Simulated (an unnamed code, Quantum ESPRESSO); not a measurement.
# Screening and band shifts of Ta2NF2 MXene, 1 layer, part 4 of 6

How does Ta2NF2 MXene, 1 layer respond to a gate-like field without added charge?

Quantum ESPRESSO 7.5; plane-wave DFT, PBE, GBRV ultrasoft pseudopotentials; geometry and cross-check by the unnamed code with PAW datasets.

So far. Step 6 (Self-consistent run: field 0.1 V/Å): The dipole goes from 0.0000 to 0.0277 e Å, 0.2767 e Å per V/Å. Step 7 (Potential by pp.x): The slope in the vacuum is 0.100 eV/Å for an applied 0.10 V/Å, as it should be.

## Step 8: Ground state: field 0.2 V/Å

f2.in reads:

```
&control
  prefix = 'f2'
  outdir = './out'
  pseudo_dir = './pseudo'
  calculation = 'scf'
  tprnfor = .true.
  tefield = .true.
  dipfield = .true.
/
&system
  ibrav = 0
  nat = 5
  ntyp = 3
  ecutwfc = 40
  ecutrho = 200
  occupations = 'smearing'
  smearing = 'fd'
  degauss = 0.004
  edir = 3
  emaxpos = 0.97
  eopreg = 0.04
  eamp = 0.00388938
/
&electrons
  conv_thr = 1e-09
  mixing_beta = 0.4
  electron_maxstep = 120
  mixing_mode = 'plain'
  startingpot = 'file'
/
ATOMIC_SPECIES
  F   18.9984  f_pbe_v1.4.uspp.F.UPF
  Ta  180.9479  ta_pbe_v1.uspp.F.UPF
  N   14.0070  n_pbe_v1.2.uspp.F.UPF
CELL_PARAMETERS angstrom
  3.30397321965868 -0.00000000000000 0.00000000000000
  -1.65198660982934 2.86132474164788 -0.00000000000000
  0.00000000000000 0.00000000000000 21.58023969270000
ATOMIC_POSITIONS crystal
  F   0.333333333333 0.666666666667 0.392431033933
  Ta  0.666666666667 0.333333333333 0.454121243524
  N   -0.000000000000 -0.000000000000 0.499999999419
  Ta  0.333333333333 0.666666666667 0.545878755321
  F   0.666666666667 0.333333333333 0.607568967804
K_POINTS automatic
  12 12 1 0 0 0
```

Command:

```bash
$ cp -r out/f0.save out/f2.save
$ OMP_NUM_THREADS=1 mpirun -n 4 pw.x -nk 4 -in f2.in > f2.out
```

Log:

```text
[banner, memory and clock lines left out]
Program PWSCF v.7.5 starts
[...]
number of electrons       =        45.00
     number of Kohn-Sham states=           28
     kinetic-energy cutoff     =      40.0000  Ry
     charge density cutoff     =     200.0000  Ry
[...]
number of k points=    74  Fermi-Dirac smearing, width (Ry)=  0.0040
[...]
Dense  grid:    65541 G-vectors     FFT dimensions: (  30,  30, 192)
[...]
The initial density is read from file :
[...]
negative rho (up, down):  1.914E-01 0.000E+00
[...]
Starting wfcs are   38 randomized atomic wfcs
[...]
negative rho (up, down):  1.914E-01 0.000E+00
[...]
estimated scf accuracy    <       0.11551821 Ry
[...]
negative rho (up, down):  1.914E-01 0.000E+00
[...]
estimated scf accuracy    <       3.92263458 Ry
[...]
negative rho (up, down):  1.914E-01 0.000E+00
[...]
estimated scf accuracy    <       0.01150150 Ry
[...]
negative rho (up, down):  1.914E-01 0.000E+00
[...]
estimated scf accuracy    <       0.00164593 Ry
[...]
negative rho (up, down):  1.914E-01 0.000E+00
[...]
estimated scf accuracy    <       0.00014994 Ry
[...]
negative rho (up, down):  1.914E-01 0.000E+00
[...]
estimated scf accuracy    <       0.00001482 Ry
[...]
negative rho (up, down):  1.914E-01 0.000E+00
[...]
estimated scf accuracy    <       0.00000034 Ry
[...]
negative rho (up, down):  1.914E-01 0.000E+00
[...]
estimated scf accuracy    <       0.00000004 Ry
[...]
negative rho (up, down):  1.914E-01 0.000E+00
[...]
estimated scf accuracy    <          3.9E-09 Ry
[...]
negative rho (up, down):  1.914E-01 0.000E+00
[...]
estimated scf accuracy    <       0.00000002 Ry
[...]
negative rho (up, down):  1.914E-01 0.000E+00
[...]
estimated scf accuracy    <          1.4E-09 Ry
[...]
negative rho (up, down):  1.914E-01 0.000E+00
[...]
Computed dipole along edir(3) :
        Dipole                0.1047 Ry au,          0.2661 Debye
        Dipole field          0.0010 Ry au,
        E field amplitude [Ha a.u.]:  3.8894E-03
        Potential amp.        0.2297 Ry
        Total length         39.1495 bohr
[...]
the Fermi energy is     2.1238 ev
!    total energy              =    -401.37558797 Ry
     estimated scf accuracy    <          1.0E-10 Ry
     smearing contrib. (-TS)   =      -0.00137689 Ry
     internal energy E=F+TS    =    -401.37421108 Ry
[...]
one-electron contribution =   -2954.47875338 Ry
     hartree contribution      =    1480.42575929 Ry
     xc contribution           =    -108.79149771 Ry
     ewald contribution        =    1181.47099516 Ry
     electric field correction =      -0.00071444 Ry
     convergence has been achieved in  12 iterations
     negative rho (up, down):  1.914E-01 0.000E+00
[...]
Total force =     0.004978     Total SCF correction =     0.000061
[...]
```

Numbers from this step:

```
free energy             : -5460.9931 eV
energy at zero smearing : -5460.9837 eV
Fermi energy            : 2.124 eV
dipole along the normal : 0.05540 e·Å
```

The dipole goes from 0.0000 to 0.0554 e Å, 0.2770 e Å per V/Å.

## Step 9: Potential by pp.x

f2.pot.in reads:

```
&inputpp
  prefix = 'f2'
  outdir = './out'
  filplot = 'f2.pot.dat'
  plot_num = 11
/
```

Command:

```bash
$ OMP_NUM_THREADS=1 mpirun -n 4 pp.x -in f2.pot.in > f2.pot.out
```

This step gave:

* slope of the potential above: 0.2000 eV/Å
* upper vacuum line continued to the top atoms, over the Fermi level: 3.621 eV
* slope of the potential below: 0.1999 eV/Å
* lower vacuum line continued to the bottom atoms, over the Fermi level: 3.753 eV

The slope in the vacuum is 0.200 eV/Å for an applied 0.20 V/Å, as it should be.

## Step 10: Bands along a path: field 0.2 V/Å

f2.bands.in reads:

```
&control
  prefix = 'f2.bands'
  outdir = './out'
  pseudo_dir = './pseudo'
  calculation = 'bands'
  tefield = .true.
  dipfield = .true.
/
&system
  ibrav = 0
  nat = 5
  ntyp = 3
  ecutwfc = 40
  ecutrho = 200
  occupations = 'smearing'
  smearing = 'fd'
  degauss = 0.004
  edir = 3
  emaxpos = 0.97
  eopreg = 0.04
  eamp = 0.00388938
  nbnd = 28
/
&electrons
  conv_thr = 1e-07
  mixing_beta = 0.4
  electron_maxstep = 120
  mixing_mode = 'local-TF'
/
ATOMIC_SPECIES
  F   18.9984  f_pbe_v1.4.uspp.F.UPF
  Ta  180.9479  ta_pbe_v1.uspp.F.UPF
  N   14.0070  n_pbe_v1.2.uspp.F.UPF
CELL_PARAMETERS angstrom
  3.30397321965868 -0.00000000000000 0.00000000000000
  -1.65198660982934 2.86132474164788 -0.00000000000000
  0.00000000000000 0.00000000000000 21.58023969270000
ATOMIC_POSITIONS crystal
  F   0.333333333333 0.666666666667 0.392431033933
  Ta  0.666666666667 0.333333333333 0.454121243524
  N   -0.000000000000 -0.000000000000 0.499999999419
  Ta  0.333333333333 0.666666666667 0.545878755321
  F   0.666666666667 0.333333333333 0.607568967804
K_POINTS crystal_b
4
  0.0000000000 0.0000000000 0.0000000000 14
  0.5000000000 0.0000000000 0.0000000000 14
  0.3333333333 0.3333333333 0.0000000000 14
  0.0000000000 0.0000000000 0.0000000000 1
```

Command:

```bash
$ cp -r out/f2.save out/f2.bands.save
$ cp out/f2.xml out/f2.bands.xml
$ OMP_NUM_THREADS=1 mpirun -n 4 pw.x -nk 4 -in f2.bands.in > f2.bands.out
```

Log:

```text
[banner, memory and clock lines left out]
Program PWSCF v.7.5 starts
[citation notice left out]

[...]
bravais-lattice index     =            0
     lattice parameter (alat)  =       6.2436  a.u.
     unit-cell volume          =    1376.7546 (a.u.)^3
     number of atoms/cell      =            5
     number of atomic types    =            3
     number of electrons       =        45.00
     number of Kohn-Sham states=           28
     kinetic-energy cutoff     =      40.0000  Ry
     charge density cutoff     =     200.0000  Ry
     Exchange-correlation= SLA  PW   PBE  PBE
                           (   1   4   3   4   0   0   0)

[...]
PseudoPot. # 1 for F  read from file:
     ./pseudo/f_pbe_v1.4.uspp.F.UPF
     Pseudo is Ultrasoft, Zval =  7.0
     Generated by new atomic code, or converted to UPF format
     Using radial grid of  799 points,  4 beta functions with:
                l(1) =   0
                l(2) =   0
                l(3) =   1
                l(4) =   1
     Q(r) pseudized with  8 coefficients,  rinner =    0.950   0.950   0.950

     PseudoPot. # 2 for Ta read from file:
     ./pseudo/ta_pbe_v1.uspp.F.UPF
     Pseudo is Ultrasoft + core correction, Zval = 13.0
     Generated by new atomic code, or converted to UPF format
     Using radial grid of  921 points,  7 beta functions with:
                l(1) =   0
                l(2) =   0
                l(3) =   1
                l(4) =   1
                l(5) =   2
                l(6) =   2
                l(7) =   3
     Q(r) pseudized with  6 coefficients,  rinner =    1.300   1.300   1.300
                                                       1.300   1.300   1.300
                                                       1.300

     PseudoPot. # 3 for N  read from file:
     ./pseudo/n_pbe_v1.2.uspp.F.UPF
     Pseudo is Ultrasoft + core correction, Zval =  5.0
     Generated by new atomic code, or converted to UPF format
     Using radial grid of  729 points,  4 beta functions with:
                l(1) =   0
                l(2) =   0
                l(3) =   1
                l(4) =   1
     Q(r) pseudized with  8 coefficients,  rinner =    0.900   0.900   0.900

     atomic species   valence    mass     pseudopotential
     F                 7.00    18.99840     F ( 1.00)
     Ta               13.00   180.94790     Ta( 1.00)
     N                 5.00    14.00700     N ( 1.00)

     No symmetry found

[...]
number of k points=    43  Fermi-Dirac smearing, width (Ry)=  0.0040
[...]
Dense  grid:    65541 G-vectors     FFT dimensions: (  30,  30, 192)

     Smooth grid:    47229 G-vectors     FFT dimensions: (  25,  25, 180)

     The potential is recalculated from file :
     ./out/f2.bands.save/charge-density

     negative rho (up, down):  1.914E-01 0.000E+00

     Adding external electric field

     Computed dipole along edir(3) :
        Dipole                0.1047 Ry au,          0.2661 Debye
        Dipole field          0.0010 Ry au,

        E field amplitude [Ha a.u.]:  3.8894E-03
        Potential amp.        0.2297 Ry
        Total length         39.1495 bohr

     Starting wfcs are   38 randomized atomic wfcs

     Band Structure Calculation
     Davidson diagonalization with overlap

     ethr =  2.22E-10,  avg # of iterations = 37.9

     End of band structure calculation

          k = 0.0000 0.0000 0.0000 (  5903 PWs)   bands (ev):

   -67.3199 -67.1925 -34.3165 -33.8179 -33.8179 -33.5760 -33.5760 -33.4619
   -23.9794 -23.8688 -15.5963  -7.4877  -6.4913  -6.4913  -5.5777  -5.4079
    -5.4079  -4.3776  -4.3776  -4.2057  -0.2813  -0.2813   1.4499   2.0302
     3.3470   3.7827   3.7827   4.2773

          k = 0.0357 0.0206 0.0000 (  5891 PWs)   bands (ev):

   -67.3193 -67.1926 -34.3154 -33.8272 -33.8206 -33.5789 -33.5753 -33.4589
   -23.9773 -23.8674 -15.5899  -7.4655  -6.5097  -6.4791  -5.5543  -5.4296
    -5.4087  -4.4098  -4.3884  -4.1993  -0.3144  -0.2559   1.4883   2.0956
     3.2976   3.6401   3.7778   4.3546

[...]
```

Band numbers count within the set of bands kept for display. Electronic bands along the path, in eV, zero at the Fermi level; # counts the bands kept:

| point | #7 | #8 | #9 | #10 | #11 | #12 | #13 | #14 |
| --- | --- | --- | --- | --- | --- | --- | --- | --- |
| Γ | -6.33 | -2.41 | -2.41 | -0.67 | -0.09 | 1.22 | 1.66 | 1.66 |
| halfway | -6.33 | -3.22 | -1.32 | -0.45 | 0.76 | 1.32 | 1.84 | 1.88 |
| M | -6.33 | -3.78 | 0.22 | 0.33 | 0.97 | 1.77 | 2.22 | 2.82 |
| halfway | -6.40 | -3.11 | -0.71 | -0.40 | 1.97 | 1.99 | 2.08 | 2.82 |
| K | -6.45 | -1.61 | -1.61 | -1.52 | 2.05 | 2.06 | 2.39 | 3.17 |
| halfway | -6.34 | -2.90 | -1.93 | 0.25 | 0.85 | 1.33 | 1.80 | 2.30 |
| Γ | -6.33 | -2.41 | -2.41 | -0.67 | -0.09 | 1.22 | 1.66 | 1.66 |

Upper empty bands that drop with the field can be states of the vacuum, held by the sawtooth; they depend on the cell's width.

## Step 11: Self-consistent run: field 0.4 V/Å

f3.in, as its differences from the input of step 8:

```diff
@@ -1,3 +1,3 @@
 &control
-  prefix = 'f2'
+  prefix = 'f3'
   outdir = './out'
@@ -21,3 +21,3 @@
   eopreg = 0.04
-  eamp = 0.00388938
+  eamp = 0.00777876
 /
```

Command:

```bash
$ cp -r out/f0.save out/f3.save
$ OMP_NUM_THREADS=1 mpirun -n 4 pw.x -nk 4 -in f3.in > f3.out
```

Log:

```text
[banner, memory and clock lines left out]
Program PWSCF v.7.5 starts
[...]
number of electrons       =        45.00
     number of Kohn-Sham states=           28
     kinetic-energy cutoff     =      40.0000  Ry
     charge density cutoff     =     200.0000  Ry
[...]
number of k points=    74  Fermi-Dirac smearing, width (Ry)=  0.0040
[...]
Dense  grid:    65541 G-vectors     FFT dimensions: (  30,  30, 192)
[...]
The initial density is read from file :
[...]
negative rho (up, down):  1.914E-01 0.000E+00
[...]
Starting wfcs are   38 randomized atomic wfcs
[...]
negative rho (up, down):  1.913E-01 0.000E+00
[...]
estimated scf accuracy    <       0.43965452 Ry
[...]
negative rho (up, down):  1.912E-01 0.000E+00
[...]
estimated scf accuracy    <      10.80829602 Ry
[...]
negative rho (up, down):  1.912E-01 0.000E+00
[...]
estimated scf accuracy    <       0.12084132 Ry
[...]
negative rho (up, down):  1.913E-01 0.000E+00
[...]
estimated scf accuracy    <       0.02028906 Ry
[...]
negative rho (up, down):  1.913E-01 0.000E+00
[...]
estimated scf accuracy    <       0.00240819 Ry
[...]
negative rho (up, down):  1.913E-01 0.000E+00
[...]
estimated scf accuracy    <       0.00079042 Ry
[...]
negative rho (up, down):  1.913E-01 0.000E+00
[...]
estimated scf accuracy    <       0.00003316 Ry
[...]
negative rho (up, down):  1.914E-01 0.000E+00
[...]
estimated scf accuracy    <       0.00000804 Ry
[...]
negative rho (up, down):  1.914E-01 0.000E+00
[...]
estimated scf accuracy    <       0.00000364 Ry
[...]
negative rho (up, down):  1.914E-01 0.000E+00
[...]
estimated scf accuracy    <       0.00000064 Ry
[...]
negative rho (up, down):  1.914E-01 0.000E+00
[...]
estimated scf accuracy    <       0.00000003 Ry
[...]
negative rho (up, down):  1.914E-01 0.000E+00
[...]
estimated scf accuracy    <          3.7E-09 Ry
[...]
negative rho (up, down):  1.914E-01 0.000E+00
[...]
Computed dipole along edir(3) :
        Dipole                0.2101 Ry au,          0.5341 Debye
        Dipole field          0.0019 Ry au,
        E field amplitude [Ha a.u.]:  7.7788E-03
        Potential amp.        0.4589 Ry
        Total length         39.1495 bohr
[...]
the Fermi energy is     2.1449 ev
!    total energy              =    -401.37681174 Ry
     estimated scf accuracy    <          6.4E-10 Ry
     smearing contrib. (-TS)   =      -0.00137733 Ry
     internal energy E=F+TS    =    -401.37543441 Ry
[...]
one-electron contribution =   -2954.44450791 Ry
     hartree contribution      =    1480.39169647 Ry
     xc contribution           =    -108.79075199 Ry
     ewald contribution        =    1181.47099516 Ry
     electric field correction =      -0.00286615 Ry
     convergence has been achieved in  13 iterations
     negative rho (up, down):  1.914E-01 0.000E+00
[...]
Total force =     0.009346     Total SCF correction =     0.000103
[...]
```

This step gave:

| Quantity | Value |
| --- | --- |
| free energy | -5461.0097 eV |
| energy at zero smearing | -5461.0004 eV |
| Fermi energy | 2.145 eV |
| dipole along the normal | 0.1112 e·Å |

The dipole goes from 0.0000 to 0.1112 e Å, 0.2780 e Å per V/Å.

## Step 12: Electrostatic potential

f3.pot.in reads:

```
&inputpp
  prefix = 'f3'
  outdir = './out'
  filplot = 'f3.pot.dat'
  plot_num = 11
/
```

Command:

```bash
$ OMP_NUM_THREADS=1 mpirun -n 4 pp.x -in f3.pot.in > f3.pot.out
```

Read from the output:

```
slope of the potential above                                          : 0.4000 eV/Å
upper vacuum line continued to the top atoms, over the Fermi level    : 3.568 eV
slope of the potential below                                          : 0.3998 eV/Å
lower vacuum line continued to the bottom atoms, over the Fermi level : 3.838 eV
```

The slope in the vacuum is 0.400 eV/Å for an applied 0.40 V/Å, as it should be.

Each curve counts from the Fermi level of its own run.

The runs together. Potential energy against z:

| z (Å) | potential at 0 V/Å (eV) | potential at 0.1 V/Å (eV) | potential at 0.2 V/Å (eV) | potential at 0.4 V/Å (eV) |
| --- | --- | --- | --- | --- |
| 0 | 3.68 | 3.28 | 2.87 | 2.08 |
| 2 | 3.68 | 3.07 | 2.46 | 1.25 |
| 4 | 3.68 | 3.27 | 2.86 | 2.05 |
| 6 | 3.68 | 3.46 | 3.25 | 2.84 |
| 8 | 0.0419 | 5.9e-4 | -0.0395 | -0.116 |
| 10 | -8.70 | -8.70 | -8.70 | -8.70 |
| 12 | -8.51 | -8.51 | -8.51 | -8.50 |
| 14 | 3.03 | 3.10 | 3.17 | 3.31 |
| 16 | 3.68 | 3.94 | 4.20 | 4.72 |
| 18 | 3.68 | 4.14 | 4.60 | 5.52 |
| 20 | 3.68 | 4.34 | 5.00 | 6.32 |

## Step 13: Bands along a path: field 0.4 V/Å

f3.bands.in, as its differences from the input of step 10:

```diff
@@ -1,3 +1,3 @@
 &control
-  prefix = 'f2.bands'
+  prefix = 'f3.bands'
   outdir = './out'
@@ -20,3 +20,3 @@
   eopreg = 0.04
-  eamp = 0.00388938
+  eamp = 0.00777876
   nbnd = 28
```

Command:

```bash
$ cp -r out/f3.save out/f3.bands.save
$ cp out/f3.xml out/f3.bands.xml
$ OMP_NUM_THREADS=1 mpirun -n 4 pw.x -nk 4 -in f3.bands.in > f3.bands.out
```

Log:

```text
[banner, memory and clock lines left out]
Program PWSCF v.7.5 starts
[citation notice left out]

[...]
bravais-lattice index     =            0
     lattice parameter (alat)  =       6.2436  a.u.
     unit-cell volume          =    1376.7546 (a.u.)^3
     number of atoms/cell      =            5
     number of atomic types    =            3
     number of electrons       =        45.00
     number of Kohn-Sham states=           28
     kinetic-energy cutoff     =      40.0000  Ry
     charge density cutoff     =     200.0000  Ry
     Exchange-correlation= SLA  PW   PBE  PBE
                           (   1   4   3   4   0   0   0)

[...]
PseudoPot. # 1 for F  read from file:
     ./pseudo/f_pbe_v1.4.uspp.F.UPF
     Pseudo is Ultrasoft, Zval =  7.0
     Generated by new atomic code, or converted to UPF format
     Using radial grid of  799 points,  4 beta functions with:
                l(1) =   0
                l(2) =   0
                l(3) =   1
                l(4) =   1
     Q(r) pseudized with  8 coefficients,  rinner =    0.950   0.950   0.950

     PseudoPot. # 2 for Ta read from file:
     ./pseudo/ta_pbe_v1.uspp.F.UPF
     Pseudo is Ultrasoft + core correction, Zval = 13.0
     Generated by new atomic code, or converted to UPF format
     Using radial grid of  921 points,  7 beta functions with:
                l(1) =   0
                l(2) =   0
                l(3) =   1
                l(4) =   1
                l(5) =   2
                l(6) =   2
                l(7) =   3
     Q(r) pseudized with  6 coefficients,  rinner =    1.300   1.300   1.300
                                                       1.300   1.300   1.300
                                                       1.300

     PseudoPot. # 3 for N  read from file:
     ./pseudo/n_pbe_v1.2.uspp.F.UPF
     Pseudo is Ultrasoft + core correction, Zval =  5.0
     Generated by new atomic code, or converted to UPF format
     Using radial grid of  729 points,  4 beta functions with:
                l(1) =   0
                l(2) =   0
                l(3) =   1
                l(4) =   1
     Q(r) pseudized with  8 coefficients,  rinner =    0.900   0.900   0.900

     atomic species   valence    mass     pseudopotential
     F                 7.00    18.99840     F ( 1.00)
     Ta               13.00   180.94790     Ta( 1.00)
     N                 5.00    14.00700     N ( 1.00)

     No symmetry found

[...]
number of k points=    43  Fermi-Dirac smearing, width (Ry)=  0.0040
[...]
Dense  grid:    65541 G-vectors     FFT dimensions: (  30,  30, 192)

     Smooth grid:    47229 G-vectors     FFT dimensions: (  25,  25, 180)

     The potential is recalculated from file :
     ./out/f3.bands.save/charge-density

     negative rho (up, down):  1.914E-01 0.000E+00

     Adding external electric field

     Computed dipole along edir(3) :
        Dipole                0.2101 Ry au,          0.5341 Debye
        Dipole field          0.0019 Ry au,

        E field amplitude [Ha a.u.]:  7.7788E-03
        Potential amp.        0.4589 Ry
        Total length         39.1495 bohr

     Starting wfcs are   38 randomized atomic wfcs

     Band Structure Calculation
     Davidson diagonalization with overlap

     ethr =  2.22E-10,  avg # of iterations = 36.3

     End of band structure calculation

          k = 0.0000 0.0000 0.0000 (  5903 PWs)   bands (ev):

   -67.3002 -67.1706 -34.2958 -33.7973 -33.7973 -33.5548 -33.5548 -33.4410
   -23.9999 -23.8006 -15.5754  -7.4673  -6.4715  -6.4715  -5.5570  -5.3860
    -5.3860  -4.3509  -4.3509  -4.1779  -0.2602  -0.2602   1.4642   2.0535
     3.3321   3.5160   3.8041   3.8041

          k = 0.0357 0.0206 0.0000 (  5891 PWs)   bands (ev):

   -67.2997 -67.1707 -34.2947 -33.8066 -33.8000 -33.5577 -33.5541 -33.4379
   -23.9979 -23.7991 -15.5689  -7.4450  -6.4898  -6.4593  -5.5339  -5.4074
    -5.3867  -4.3830  -4.3616  -4.1714  -0.2933  -0.2348   1.5028   2.1184
     3.2896   3.5219   3.6778   3.7993

[...]
```

Band numbers count within the set of bands kept for display. The electronic bands at the labelled points (eV, zero at the Fermi level; # counts the bands kept):

| point | #7 | #8 | #9 | #10 | #11 | #12 | #13 | #14 |
| --- | --- | --- | --- | --- | --- | --- | --- | --- |
| Γ | -6.32 | -2.41 | -2.41 | -0.68 | -0.09 | 1.19 | 1.37 | 1.66 |
| halfway | -6.33 | -3.22 | -1.32 | -0.45 | 0.76 | 1.31 | 1.84 | 1.88 |
| M | -6.33 | -3.78 | 0.22 | 0.33 | 0.97 | 1.77 | 2.22 | 2.82 |
| halfway | -6.39 | -3.11 | -0.71 | -0.40 | 1.96 | 1.99 | 2.08 | 2.82 |
| K | -6.45 | -1.62 | -1.60 | -1.52 | 2.04 | 2.06 | 2.39 | 3.16 |
| halfway | -6.34 | -2.90 | -1.93 | 0.25 | 0.85 | 1.32 | 1.80 | 2.29 |
| Γ | -6.32 | -2.41 | -2.41 | -0.68 | -0.09 | 1.19 | 1.37 | 1.66 |

Upper empty bands that drop with the field can be states of the vacuum, held by the sawtooth; they depend on the cell's width.

[end of part 4 of 6]

[Logs are printed without paths, hosts, clocks, repeated set-up lines and the standing remarks that a program may print on its own settings, such as how far it seeks lower states.]

[Hosts, paths, dates, database ids (printed as entryN), source tags and the programs' standing remarks are cut or masked in the printed files.]

[Maps of the electrostatic potential energy from the unnamed code leave out the sawtooth potential of an applied field or a dipole correction, so their vacuum need not be flat; planar profiles and work functions include it.]
